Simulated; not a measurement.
# Simulated STM of Ir(321), part 2 of 2

Aim: Tersoff-Hamann images and vacuum spectra of Ir(321).

Plane-wave DFT, PBE, built-in PAW (the session's first sound run).

So far. Step 2 (Relaxing the slab): The work function of the upper face is 5.06 eV.

### Step 3. Images and spectra (continued)

Band density in the cb plane at fractional x = 0.142, with atoms of Ir within 0.2 Å of it.

Ten steps, logarithmic in the rise over the least value, from '0' (0.00 Å⁻³) to '9' (0.21 Å⁻³), each cell a mean:
```
00001357999974235544457752489999753100000000
00001357999974356665445531489999753100000000
00001346898753368775323321268888643100000000
00001235666532367765212332235666542100000000
00001223343333445543112333222344432100000000
00011222233565543333322233322223321100000000
00112343335777642356753222222222221100000000
00134565435788752578974212333222211000000000
01235777544676532688886324555432210000000000
01246887753455322578886336777643210000000000
01346889973233212478875347887653210000000000
01246788863123322356643246776543210000000000
01235655641123332223333345664433210000000000
00123433333323333212355554332344321000000000
00112234567641233212567764236666532100000000
00011246789862123323568863369988642100000000
```
Columns run along c (16.0 Å, from fractional 0.24 to 0.86 of the cell), rows up along b (6.1 Å). Atoms in or near the plane, at fractional coordinates: Ir at (0.37, 0.93), Ir at (0.51, 0.43), Ir at (0.65, 0.93).

Band density in the cb plane at fractional x = 0.142, with atoms of Ir within 0.2 Å of it.

Ten steps, logarithmic in the rise over the least value, from '0' (0.00 Å⁻³) to '9' (0.59 Å⁻³), each cell a mean:
```
00012358999974245554467753489998753100000000
00012357999974367765445432479999753210000000
00001346898753478775323321368888653210000000
00001235676532467775312332235666542100000000
00001123444333445553212333223444432100000000
00011222234555533334432333322233321100000000
00012333335777642356763223332222221000000000
00123455445778743578974222343332211000000000
01235677644677533688886324555432210000000000
01246887753455322578886346777643210000000000
01346888873233322478865347877653210000000000
01246788863123332356643246777643210000000000
01234555542123433223333445554433210000000000
00123443333322343212455654333344321000000000
00112334567642233223577764245666432100000000
00012356889863133333578863379998642100000000
```
Columns run along c (16.0 Å, from fractional 0.24 to 0.86 of the cell), rows up along b (6.1 Å). Atoms in or near the plane, at fractional coordinates: Ir at (0.37, 0.93), Ir at (0.51, 0.43), Ir at (0.65, 0.93).

By hand: a state at energy E under a flat barrier decays with κ = 0.512 √(barrier in eV) Å⁻¹. For the window at +0.05 V the mean barrier is 5.06 − (+0.03) = 5.03 eV, so κ = 1.15 Å⁻¹ for states at the zone centre; the fit gives 1.25 Å⁻¹. It is larger, as for states with momentum along the surface, which decay faster.

Over the biases and setpoints the corrugation runs from 0.64 to 1.3 Å.

### Step 4. Varying the input

A run with a changed input: it repeats the earlier run that gave the images with kpoints.mp_grid.grid from [14, 10, 1] to [4, 3, 1]; its output block differs too.

Contents of input.yaml:

```yaml
crystal:
  lattice:
    - [4.70302031, 0.0, 0.0]
    - [-1.56767344, 5.86569689, 0.0]
    - [0.0, 0.0, 25.723406936]
  atoms:
    - { symbol: Ir, position: [0.28571429, 0.35714286, 0.3304383444] }
    - { symbol: Ir, position: [0.71428571, 0.14285714, 0.3503867745] }
    - { symbol: Ir, position: [0.14285714, 0.92857143, 0.3703352045] }
    - { symbol: Ir, position: [0.57142857, 0.71428571, 0.3902836346] }
    - { symbol: Ir, position: [0.0, 0.5, 0.4102320647] }
    - { symbol: Ir, position: [0.42857143, 0.28571429, 0.4301804947] }
    - { symbol: Ir, position: [0.8563561818, 0.0664627825, 0.4503660432] }
    - { symbol: Ir, position: [0.2832341953, 0.8522228338, 0.4710401331] }
    - { symbol: Ir, position: [0.71188849, 0.637393821, 0.4903546346] }
    - { symbol: Ir, position: [0.1432181511, 0.4289704239, 0.5110837795] }
    - { symbol: Ir, position: [0.5710941439, 0.2143885675, 0.5295297442] }
    - { symbol: Ir, position: [-0.002004571, 0.0003956271, 0.5492053234] }
    - { symbol: Ir, position: [0.4255080924, 0.7826715832, 0.5704562009] }
    - { symbol: Ir, position: [0.8564814282, 0.5615407682, 0.5934630523] }
    - { symbol: Ir, position: [0.2855133123, 0.353654939, 0.6126394951] }
    - { symbol: Ir, position: [0.7146625462, 0.1372220328, 0.629738457] }
    - { symbol: Ir, position: [0.1416919761, 0.9258157877, 0.6482145261] }
    - { symbol: Ir, position: [0.5738535346, 0.7220393753, 0.6655522264] }
kpoints:
  mp_grid: { grid: [4, 3, 1] }
hamiltonian:
  xc: pbe
scf:
  occupations: { method: fermi_dirac, width: 0.05 }
  convergence: { dr2_threshold: 1.0e-09 }
  n_extra_bands: 34
efield:
  axis: 3
  dipole_correction: true
  ramp_position: 0.97
  ramp_width: 0.06
output:
  band_densities: [{ e_range: [-0.4, 0] }, { e_range: [0, 0.4] }]
  write_potential: true
  write_density: true
  volumetric_format: npy
```

Run with:

```console
$ dft run input.yaml --threads 8 --pin off --max-ram 12288MiB --backend cpu --events-out ev --progress --plain --runs-dir out
```

Elapsed: 26 s, on 8 threads of Arm Neoverse V2, shared host; peak memory 3.8 GiB; 3.1 min of CPU time.

```
                                    quantity   this run  earlier run  difference
              work function, upper face (eV)      5.062        5.058      0.0043
               dipole along the normal (e·Å)  -0.003141    -0.002078     -0.0011
              decay constant at -0.4 V (Å⁻¹)      1.246        1.262      -0.016
corrugation at -0.4 V, setpoint from 3 Å (Å)      1.193        1.188      0.0048
              decay constant at +0.4 V (Å⁻¹)      1.176        1.185     -0.0095
corrugation at +0.4 V, setpoint from 3 Å (Å)      1.129        1.181      -0.052
```

What moves beyond 0.01 in its unit (for the dipole 0.5 % and 5e-5 e·Å, for corrugations under 0.1 Å a tenth of their size): dipole along the normal (-0.00106 e·Å), corrugation at +0.4 V, setpoint from 3 Å (-0.0522 Å) and decay constant at -0.4 V (-0.0159 Å⁻¹).

The change shows in the results, which are not taken further.

### Step 5. A changed input

An input spoilt on purpose, to show how the run answers: it repeats the earlier run that gave the images with efield.ramp_width from 0.06 to 0.9, and scf.max_iter set to 75; its output block differs too.

input.yaml, as its differences from that of step 4:

```diff
@@ -25,3 +25,3 @@
 kpoints:
-  mp_grid: { grid: [4, 3, 1] }
+  mp_grid: { grid: [14, 10, 1] }
 hamiltonian:
@@ -32,2 +32,3 @@
   n_extra_bands: 34
+  max_iter: 75
 efield:
@@ -36,3 +37,3 @@
   ramp_position: 0.97
-  ramp_width: 0.06
+  ramp_width: 0.9
 output:
```

It took 0.61 s on 8 threads; peak memory 3.7 GiB.

The program refused the input before any cycle.

The program's message: “Error: efield: ion 0 (Ir) at fractional coordinate 0.3304 along the field axis lies inside the sawtooth ramp with 2 of the planes that the density is read on at each end, [0.9589, 0.8811] — the ramp m …”

The fault put into the input: a ramp so wide that it reaches the atoms.

### Step 6. Outcome

```json
{"work function": "5.06 eV", "filled states, sample bias -0.05 V, setpoint the mean density at 3 Å": "corrugation 1.2 Å, highest over Ir", "filled states, sample bias -0.05 V, setpoint the mean density at 4.5 Å": "corrugation 0.71 Å, highest over Ir", "filled states, sample bias -0.4 V, setpoint the mean density at 3 Å": "corrugation 1.2 Å, highest over Ir", "filled states, sample bias -0.4 V, setpoint the mean density at 4.5 Å": "corrugation 0.77 Å, highest over Ir", "filled states, sample bias -1.2 V, setpoint the mean density at 3 Å": "corrugation 1.0 Å, highest over Ir", "filled states, sample bias -1.2 V, setpoint the mean density at 4.5 Å": "corrugation 0.64 Å, highest over Ir", "empty states, sample bias +0.05 V, setpoint the mean density at 3 Å": "corrugation 1.3 Å, highest over Ir", "empty states, sample bias +0.05 V, setpoint the mean density at 4.5 Å": "corrugation 0.81 Å, highest over Ir", "empty states, sample bias +0.4 V, setpoint the mean density at 3 Å": "corrugation 1.2 Å, highest over Ir", "empty states, sample bias +0.4 V, setpoint the mean density at 4.5 Å": "corrugation 0.68 Å, highest over Ir", "empty states, sample bias +1.2 V, setpoint the mean density at 3 Å": "corrugation 1.2 Å, highest over Ir", "empty states, sample bias +1.2 V, setpoint the mean density at 4.5 Å": "corrugation 0.69 Å, highest over Ir"}
```

**Reading.** The bright spots lie over Ir in the filled states and over Ir in the empty states, with corrugations from 0.64 to 1.3 Å. Between 3 and 5 Å the density falls as exp(−2κz) with κ from 1.15 to 1.28 Å⁻¹, so the current drops by a factor of 10 to 13 per ångström. On this stepped face the corrugation is mostly the profile of the step. Windows of 0.1 eV or less hold few states of the mesh, so their images are sensitive to sampling. The Tersoff-Hamann model takes an s-wave tip and leaves out forces between tip and sample. The in-plane cell was held at the value typed in, not relaxed. Spin-orbit coupling is left out, which matters for the bands of elements this heavy.

[Logs are printed without paths, hosts, clocks, repeated set-up lines and the standing remarks that a program may print on its own settings, such as how far it seeks lower states.]

[Hosts, paths, dates, database ids (printed as entryN), source tags and the programs' standing remarks are cut or masked in the printed files.]
